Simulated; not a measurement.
**Band gap of BeS (honeycomb bilayer) from density functionals to GW**

Which level of theory is worth its cost for the gap of BeS (honeycomb bilayer)?

Method: density functionals, hybrids and G0W0, plane waves, PAW.

## 1. Starting point

The cell holds 4 atoms: 2 Be and 2 S. Its edges and angles: a = 3.428 Å, b = 3.428 Å, c = 29.600 Å, α = 90.0°, β = 90.0°, γ = 120.0°. Regions: layer 1 (BeS-hc), 2 atoms (1 Be and 1 S); layer 2 (BeS-hc), 2 atoms (1 Be and 1 S). Vacuum lies along c.

The structure was relaxed with PBEsol-D3(BJ). The runs that relaxed it are not among those shown. The default PAW set here is soft_2. Its files were made with PBE. The Coulomb interaction is cut off across the vacuum.

## 2. PBEsol on the 6×6×1 mesh

The cheap functional maps the bands first; the places of the edges decide which points the dearer methods must see.

This step: DFT, PBEsol, plane waves, PAW.

input.yaml reads:

```yaml
crystal:
  lattice:
    - [3.4279533215, 0.0, 0.0]
    - [-1.7139766608, 2.9686946594, 0.0]
    - [0.0, 0.0, 29.6]
  atoms:
    - { symbol: Be, position: [0.3333333333, 0.6666666667, 0.4498590518] }
    - { symbol: S, position: [0.6666666667, 0.3333333333, 0.4460647777] }
    - { symbol: Be, position: [0.6666666667, 0.3333333333, 0.5462707596] }
    - { symbol: S, position: [0.0, 0.0, 0.5539352223] }
  periodic: [true, true, false]
kpoints:
  mp_grid: { grid: [6, 6, 1] }
  band_path:
    path:
      - [0, 0, 0]
      - [0.5, 0, 0]
      - [0.3333333333333, 0.3333333333333, 0]
      - [0, 0, 0]
    npoints: 10
hamiltonian:
  xc: pbesol
scf:
  occupations: { method: fermi_dirac, width: 0.02 }
  n_extra_bands: 5
output:
  eigenvalues: true
  write_density: true
  write_potential: true
  elf: true
  volumetric_format: npy
```

The run is started by

```
$ dft run input.yaml --threads 4 --pin off --max-ram 17510MiB --backend cpu --events-out ev --progress --plain --runs-dir out
```

Numbers of over 12 decimals in the logs are rounded to 6 here.

Log:

```text
scf.n_extra_bands = 5 over 8 filled bands (N_el = 16.0): the run solves 13 bands
Engine: dft, aarch64-unknown-linux-gnu
Pseudopotentials: kind: paw
Pseudopotential: Be, paw, valence charge 2, recommended cutoff 420 eV (normal), Be.paw
Pseudopotential: S, paw, valence charge 6, recommended cutoff 420 eV (normal), S.paw
Functional definition: PBEsol
  exchange = pbesol_x
  correlation = pbesol_c
Crystal: 4 atoms, lattice volume = 301.226 Å³
Basis set: ecut = 420 eV, 5847 PW (Γ)
Bands: 13, of which v1, the nominal top of the filled ones, is band 8 counted from 1 (7 counted from 0)
Symmetry: 6 space group operations
Space group: P3m1 (ITA 156), of the structure as read, at distance tolerance 6.7e-5 Å
k-points: 7 of 36 (time reversal used)
Non-local potential: Be, projectors of the file, l = 0: 2, l = 1: 2, l = 2: 1
Non-local potential: S, projectors of the file, l = 0: 2, l = 1: 2, l = 2: 2
PAW form: soft (Blöchl's): semilocal exchange-correlation on the pseudo side does not see the compensation charge
PAW frozen core: Be, regenerated for the run's functional, and the local potential with it (the file was generated under x = pbe(κ = 0.804, μ = 0.219515), c = pbe(β = 0.066725))
PAW frozen core: S, regenerated for the run's functional, and the local potential with it (the file was generated under x = pbe(κ = 0.804, μ = 0.219515), c = pbe(β = 0.066725))
PAW one-centre angular grid: Be, 110 points (default); XC on 64 Gauss nodes
PAW one-centre angular grid: S, 110 points (default); XC on 64 Gauss nodes
Initial density: superposition of atomic densities (neutral atoms: chi_scale 0, normalization atom), corrected by the library's trained network
Initial wavefunctions: pseudopotential atomic-orbital guess
Functional: x = pbesol(κ = 0.804, μ = 0.123457), c = pbesol(β = 0.046)
SCF iter   1: F=—  HF=-1953.787482 eV  |F-HF|=—  |Δ(HF+E_count)|=         —  Δρ=1.95e-3  dr2=2.51e-2  ethr=1.77e-3  ⟨swp⟩=17.1  Hψ=1113  notcnv=0
preconditioner: auto → none  [insulator: Δε(μ)=3.399 eV  Ē_g=10.726 eV  σ=0.020 eV  W_gap=1.00  n_scr=14 (ndim 8)  ℏωp=8.6 eV  f_vac=0.745  D(μ)=0.00/eV (n_scr^D=0)  ε∞_Penn≈1.6]
SCF iter   2: F=—  HF=-1953.782661 eV  |F-HF|=—  |Δ(HF+E_count)|=   4.82e-3  Δρ=7.02e-4  dr2=6.27e-3  ethr=1.57e-4  ⟨swp⟩=4.1  Hψ=291  notcnv=0  defer=7
SCF iter   3: F=—  HF=-1953.783085 eV  |F-HF|=—  |Δ(HF+E_count)|=   4.24e-4  Δρ=5.09e-4  dr2=6.05e-3  ethr=3.92e-5  ⟨swp⟩=4.1  Hψ=188  notcnv=0  defer=7
SCF iter   4: F=—  HF=-1953.782130 eV  |F-HF|=—  |Δ(HF+E_count)|=   9.55e-4  Δρ=2.19e-4  dr2=1.65e-4  ethr=3.78e-5  ⟨swp⟩=3.4  Hψ=202  notcnv=0  defer=7
SCF iter   5: F=—  HF=-1953.782358 eV  |F-HF|=—  |Δ(HF+E_count)|=   2.28e-4  Δρ=6.17e-5  dr2=4.57e-5  ethr=1.03e-6  ⟨swp⟩=3.9  Hψ=224  notcnv=0  defer=7
SCF iter   6: F=—  HF=-1953.782313 eV  |F-HF|=—  |Δ(HF+E_count)|=   4.48e-5  Δρ=2.76e-5  dr2=2.45e-6  ethr=2.85e-7  ⟨swp⟩=2.6  Hψ=135  notcnv=0  defer=7
SCF iter   7: F=—  HF=-1953.782316 eV  |F-HF|=—  |Δ(HF+E_count)|=   2.98e-6  Δρ=7.02e-6  dr2=5.59e-7  ethr=1.53e-8  ⟨swp⟩=3.6  Hψ=177  notcnv=0  defer=7
SCF iter   8: F=-1953.782316 eV  HF=-1953.782316 eV  |F-HF|=8.97e-9  |Δ(HF+E_count)|=   8.96e-8  Δρ=1.64e-6  dr2=1.63e-8  ethr=6.25e-10  ⟨swp⟩=11.9  Hψ=473  notcnv=0
SCF 1 converged in 8 iterations: F = -1953.782316 eV  dr2 = 1.63e-8
[...]
NSCF: frozen V_eff on 31 k-points
WARN: The output density's exchange-correlation potential varies sharply where the density is thin. Do not read a vacuum level from v_tot or v_xc, or from such a field of the output density. On a cell that repeats whose density bears no net charge and no dipole along the vacuum's axis use v_es (v_loc + v_h of the components); under efield.dipole_correction with no amplitude use v_es + v_field, which holds any externa [...]
SCF converged after 8 iterations
Free energy (F): -1953.782316 eV
Harris-Foulkes:  -1953.782316 eV  (|F-HF|=8.97e-9)
Internal energy: -1953.782316 eV  (E = F + TS)
E sigma→0 (E₀):  -1953.782316 eV
Fermi energy:    -4.715031 eV
--- Per-component energies (eV) ---
  E_band       = -179.240235
  E_kinetic    = 254.643114
  E_local      = -12821.644734  (includes V_loc(G=0)·N_el)
  E_nonlocal   = 66.499211
  E_hartree    = 6274.841242
  E_xc         = -230.866975
  E_vxc        = -215.501877  (∫ρ·V_xc dr)
  E_paw        = -1283.132967  (= ΣΔE_a)
  E_vpaw       = -12.921672  (= ΣTr[D̂ρ^β])
  E_aug_tail   = 0.000002  (compensation charges beyond the density's cutoff)
  E_ewald      = 5785.735830
  E_core_change = 0.142961  (= ΣΔE_core)
  E_smearing   = -0.000000  (= −TS)
  E_closure    = 0.000000  (closes the sum)
  Σ components = -1953.782316   (vs F -1953.782316, Δ=0.00e0)
--- Band table (eV; the first three rows and the last of 7) ---
  k-point 0: bands = [... 4 lower, -7.6747, -7.6506, -6.7651, -6.7651, -1.6432 (-1.6433°), -0.6156 (-0.6156°?), -0.6156 (-0.6156°?), -0.5172, ... 1 higher]
  k-point 1: bands = [... 4 lower, -8.1444, -8.0419, -7.3152, -7.2181, -1.3152 (-1.3152°), -0.8715 (-0.8718°), -0.4588 (-0.4602°), 0.2086, ... 1 higher]
  k-point 2: bands = [... 4 lower, -8.8582, -8.6264, -7.9167, -6.7781, -2.0342, -1.6253, -0.6660, -0.3811, ... 1 higher]
  k-point 6: bands = [... 4 lower, -10.1614, -10.1349, -7.3659, -6.4602, -2.8349, -1.5482, 1.0447, 1.6952, ... 1 higher]
  ° read free of the cell's end (the report's vacuum.weakly_bound_levels)
  °? not known for the slab's own: over its row's bound_up_to_ev there, or no deeper under its free states than its continued_xc_part_ev in size
```

Elapsed: 2.6 s, on 4 threads of Arm Neoverse V1, shared host; peak memory 0.45 GiB; 9.6 s of CPU time.

Reading the cycles: dr2 is the Hartree energy of the density residual (eV), the measure of convergence; HF is the Harris–Foulkes estimate of the energy, which meets the free energy F at convergence.

Numbers from this step:

```
filled bands                    : 8
gap                             : 3.496 eV
valence top at                  : K
conduction bottom at            : M
least direct gap                : 3.625 eV
cell height                     : 29.60 Å
thickness between outer atoms   : 3.193 Å
ionisation potential (top face) : 6.969 eV
electron affinity (top face)    : 3.473 eV
```

The gap is indirect, with the least direct gap 0.13 eV higher.

## 3. PBEsol+SOC on the 6×6×1 mesh

The many-body steps leave out spin-orbit coupling, so its effect is taken from a two-component run, with twice the bands.

This step: DFT, PBEsol with spin-orbit coupling, plane waves, PAW.

input.yaml, the sections that differ from step 2:

```yaml
kpoints:
  mp_grid: { grid: [6, 6, 1] }
  band_path:
    path: [[0.0, 0.0, 0.0], [0.5, 0.0, 0.0], [0.3333333333, 0.3333333333, 0.0]]
    npoints: 1
scf:
  occupations: { method: fixed }
  n_extra_bands: 10
magnetization:
  noncollinear: true
  spin_orbit: true
output:
  eigenvalues: true
# crystal, hamiltonian: as in step 2
```

Log:

```text
[...]
non-collinear run that drives no moment, with spin-orbit: no starting moment large enough to seed its density (crystal.atoms[].spin), no starting occupations that ask for one, no magnetisation constraint and no magnetic field, so the semilocal B_xc is pinned to zero
Crystal: 4 atoms, lattice volume = 301.226 Å³
Basis set: ecut = 420 eV, 5847 PW (Γ)
Bands: 26, of which v1, the nominal top of the filled ones, is band 16 counted from 1 (15 counted from 0)
Symmetry: 6 space group operations + 6 with time reversal
[...]
k-points: 7 of 36 (time reversal used)
Projection manifold: j_resolved (fully-relativistic pseudo-atomic orbitals)
[...]
site 1: m = (+0.0000, +0.0000, +0.0000) μB, |m| = 0.0000 μB  (R = 0.82 Å)
  site 2: m = (+0.0000, +0.0000, +0.0000) μB, |m| = 0.0000 μB  (R = 0.82 Å)
  site 3: m = (+0.0000, +0.0000, +0.0000) μB, |m| = 0.0000 μB  (R = 0.82 Å)
Free energy (F): -1953.793411 eV
[...]
Internal energy: -1953.793411 eV  (E = F + TS)
E sigma→0 (E₀):  -1953.793411 eV
Fermi energy:    -6.459592 eV
[...]
--- Band table (eV; the first three rows and the last of 7) ---
  k-point 0: bands = [... 12 lower, -6.7926, -6.7926, -6.7364, -6.7364, -1.6431 (-1.6432°), -1.6431 (-1.6432°), -0.6194 (-0.6195°?), -0.6194 (-0.6195°?), ... 6 higher]
  k-point 1: bands = [... 12 lower, -7.3257, -7.3111, -7.2150, -7.2116, -1.3156 (-1.3156°), -1.3145 (-1.3145°), -0.8718 (-0.8720°), -0.8712 (-0.8715°), ... 6 higher]
  k-point 2: bands = [... 12 lower, -7.9169, -7.9165, -6.7785, -6.7765, -2.0350, -2.0330, -1.6254, -1.6248, ... 6 higher]
  k-point 6: bands = [... 12 lower, -7.3669, -7.3644, -6.4604, -6.4596, -2.8354, -2.8340, -1.5482, -1.5479, ... 6 higher]
  ° read free of the cell's end (the report's vacuum.weakly_bound_levels)
[...]
[key lines of the parts left out:]
SCF converged after 9 iterations
Magnetization: |M| = 0.0000 μB,  M = (+0.0000, +0.0000, +0.0000) μB
```

Elapsed: 7.6 s, on 4 threads; peak memory 0.97 GiB; 29 s of CPU time.

This step gave:

* gap: 3.496 eV
* valence top at: K
* conduction bottom at: M
* least direct gap: 3.624 eV
* cell height: 29.60 Å
* thickness between outer atoms: 3.193 Å
* ionisation potential (top face): 6.969 eV
* electron affinity (top face): 3.473 eV

The gap is that of PBEsol.

## 4. HSE06 on the 6×6×1 mesh

The screened hybrid is the usual rung above semilocal functionals: a quarter of exact exchange, cut off beyond a few ångström.

This step: DFT, HSE06, plane waves, PAW.

input.yaml: that of step 3 with these lines changed.

```diff
@@ -17,9 +17,6 @@
 hamiltonian:
-  xc: pbesol
+  xc: hse06
 scf:
   occupations: { method: fixed }
-  n_extra_bands: 10
-magnetization:
-  noncollinear: true
-  spin_orbit: true
+  n_extra_bands: 5
 output:
```

Log:

```text
[...]
davidson cushion auto → on  (no smearing: the cushion is to keep the highest requested band from converging to the state above it; pin scf.eigensolver.cushion to override)
Crystal: 4 atoms, lattice volume = 301.226 Å³
Basis set: ecut = 420 eV, 5847 PW (Γ)
Bands: 13, of which v1, the nominal top of the filled ones, is band 8 counted from 1 (7 counted from 0)
Symmetry: 6 space group operations
[...]
k-points: 7 of 36 (time reversal used)
[...]
k-point 0: bands = [... 4 lower, -8.4232, -8.3968, -7.4636, -7.4636, -1.3660, -0.3524, 0.0577, 0.0577, ... 1 higher]
  k-point 1: bands = [... 4 lower, -8.9202, -8.8247, -8.0395, -7.9435, -0.9069, -0.4257, 0.0071, 0.4487, ... 1 higher]
  k-point 2: bands = [... 4 lower, -9.6936, -9.4056, -8.7006, -7.4677, -1.4995, -1.0452, -0.0987, 0.2288, ... 1 higher]
  k-point 6: bands = [... 4 lower, -11.1675, -11.0998, -8.0622, -7.1460, -2.3046, -0.9736, 1.5816, 2.3183, ... 1 higher]
  the weakly bound empty levels are not read free of the cell's end (exact_exchange)
[key lines of the parts left out:]
Free energy (F): -1994.592422 eV
Fermi energy:    -7.146004 eV
```

It took 33 s on 4 threads; peak memory 1.3 GiB.

This step gave:

| Item | Value |
| --- | --- |
| gap | 4.661 eV |
| valence top at | K |
| conduction bottom at | M |
| least direct gap | 4.841 eV |
| ionisation potential (top face) | 7.688 eV |
| electron affinity (top face) | 3.027 eV |

The gap stands +1.16 eV against PBEsol.

## 5. G0W0@PBEsol, 6×6×1 mesh, 444 empty bands, screening to 75 eV

G0W0 replaces the xc potential by the self-energy, built once from these orbitals. Only a window of levels is corrected, while the sums run over the empty bands that the input names.

This step: G0W0 on PBEsol, plane waves, PAW.

input.yaml: that of step 4 with these lines changed.

```diff
@@ -13,11 +13,12 @@
   mp_grid: { grid: [6, 6, 1] }
-  band_path:
-    path: [[0.0, 0.0, 0.0], [0.5, 0.0, 0.0], [0.3333333333, 0.3333333333, 0.0]]
-    npoints: 1
 hamiltonian:
-  xc: hse06
+  xc: pbesol
 scf:
   occupations: { method: fixed }
-  n_extra_bands: 5
-output:
-  eigenvalues: true
+  convergence: { dr2_threshold: 1.0e-10 }
+gw:
+  n_empty_bands: 444
+  ecut_chi: 75.0
+  qp_bands: [v2, c2]
+  qp_kpoints: band_edges
+  screening: { model: contour_deformation }
```

Log:

```text
[...]
Crystal: 4 atoms, lattice volume = 301.226 Å³
Basis set: ecut = 420 eV, 5847 PW (Γ)
Bands: 12, of which v1, the nominal top of the filled ones, is band 8 counted from 1 (7 counted from 0)
Symmetry: 6 space group operations
[...]
k-points: 7 of 36 (time reversal used)
[...]
1    10     -0.8717    -4.2122    -2.9703    -8.0800  0.8329     0.0363     0.0258  root
[...]
6     7     -7.3660   -17.1762     1.9458   -14.0852  0.7696    -8.5334    -8.5111  root
     6     8     -6.4602   -17.3992     2.0345   -14.1851  0.7689    -7.6638    -7.6398  root
     6     9     -2.8350    -4.3364    -3.6387    -8.9255  0.8037    -1.8718    -1.8845  root
     6    10     -1.5482    -4.9988    -3.7409    -9.7491  0.7988    -0.5238    -0.5388  root
[key lines of the parts left out:]
SCF converged after 10 iterations
Free energy (F): -1953.782316 eV
Fermi energy:    -6.460177 eV
```

Wall time 2.8 min (4 threads); peak memory 4 GiB.

Numbers from this step:

| Property | Result |
| --- | --- |
| bands summed | 452 |
| plane waves in the screening matrix | 479 |
| G0W0 gap on the mesh | 5.607 eV |
| k of the valence top | 0.3333, 0.3333, 0 |
| k of the conduction bottom | 0, -0.5, 0 |
| starting gap on the mesh | 3.496 eV |
| least direct G0W0 gap on the computed points | 5.755 eV |

The gap on the mesh goes from 3.50 eV to 5.61 eV, a correction of +2.11 eV. Between the two edge states, bare exchange in place of the xc potential would open the gap by 7.52 eV, and correlation takes back 5.41 eV.

## 6. All levels together

Times are wall times on 4 threads of Arm Neoverse V1, shared host, good to a factor of about two. G0W0 rows are gaps on the mesh, lowered by the amount that the mesh misses the start's edges, a rough step that assumes the same correction there, and left as they are where G0W0 moved an edge. Each GW time includes its own self-consistent start, and the row with a band path holds that path's cost.

| level | mesh | empty bands, cutoff | gap (eV) | least direct gap (eV) | time |
| --- | --- | --- | --- | --- | --- |
| PBEsol | 6×6×1 | - | 3.50 | 3.63 | 2.6 s |
| PBEsol+SOC | 6×6×1 | - | 3.50 | 3.62 | 7.6 s |
| HSE06 | 6×6×1 | - | 4.66 | 4.84 | 33 s |
| G0W0@PBEsol | 6×6×1 | 444, 75 eV | 5.61 | - | 2.8 min |

## 7. Outcome

| Property | Result |
| --- | --- |
| PBEsol | 3.50 eV |
| PBEsol+SOC | 3.50 eV |
| HSE06 | 4.66 eV |
| G0W0@PBEsol | 5.61 eV (452 bands) |
| how G0W0 is read | gap on the mesh, lowered by the amount that the mesh misses the start's edges, a rough step that assumes the same correction there |
| known limits | not at the basis limit; coarse mesh for a sheet |

In words: No functional comes within 0.25 eV of G0W0@PBEsol. Of the functionals, HSE06 lies nearest G0W0@PBEsol (−0.95 eV), at 0.20 times its time. Spin-orbit coupling changes the PBEsol gap by −0.0004 eV; only rows marked SOC hold it. Bands and cutoff are finite, so the gap is not at the basis limit. The miss can reach some tenths of an eV and take either sign; the mesh is an error of its own. The mesh in the plane is coarse for a sheet; gap and any exciton binding can still move on denser ones.

[Paths, hosts, dates, memory and timing lines, banners, echoed tables and standing remarks are left out of the program output.]

[Logs are printed without paths, hosts, clocks, repeated set-up lines and the standing remarks that a program may print on its own settings, such as how far it seeks lower states.]

[Runs of the session that timed out or met a known fault of the program may be left out.]

[Cells called generated may have been cut or substituted from an entry of the Crystallography Open Database or the Materials Project.]

[Hosts, paths, dates, database ids (printed as entryN), source tags and the programs' standing remarks are cut or masked in the printed files.]
